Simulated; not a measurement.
# Calculated records

**Mn in W(100), 2x2: scattering by a point defect**

The cell holds 72 atoms: 71 W and 1 Mn. Cell: a = 6.330 Å, b = 6.330 Å, c = 28.483 Å, α = 90.0°, β = 90.0°, γ = 90.0°. It derives from W. Regions: lead, 40 atoms (40 W); scattering region, 32 atoms (31 W and 1 Mn). The structure is stacked along c, and the current runs across the ab planes.

* method: plane-wave DFT, PBE, PAW files, collinear spin; ballistic transport by layer matching (Landauer), zero bias; PAW set soft_1 (and 1 further level or step)
* program: unnamed code
* settings of one run: cutoff 420 eV, 4×4×1 k-mesh, Fermi-Dirac occupations, smearing width 0.1 eV, face W(100), defect Mn, site substitutional, lateral cell 2x2, PAW set soft 1, starting moments on Mn, summing to 3.5 μB
* cost: 1 run, 12 min in all on 4 threads of Intel Xeon Platinum 8375C at 2.90GHz (Ice Lake), shared host (the runs of this entry)
* notes: The run is spin-polarised, with a total moment of 1.97 μB a cell (absolute 2.98). The program’s warnings: slots ram shed. Spin-orbit coupling is left out, which matters for W. One magnetic start was tried, and the two spins conduct in parallel without mixing.
* share of channels that pass, rigid: 0.823
* area resistance, rigid: 0.147 fΩ m²
* resistivity per at.% from the area resistance, times 3/4, rigid: 2.78 µΩ cm

The plane of defects adds 0.15 fΩ m². Scaled to one atomic per cent that is 3.7 µΩ cm as it stands and 2.8 with the factor 3/4 for isotropic scattering on a spherical Fermi surface; with the reflection in place of the resistance taken as linear in the density it would be 2.3. These are rough estimates of the dilute value, not bounds. One Mn in each 2x2 cell reflects 18 % of the lead's channels.

[Hosts, paths, dates, database ids (printed as entryN), source tags and the programs' standing remarks are cut or masked in the printed files.]
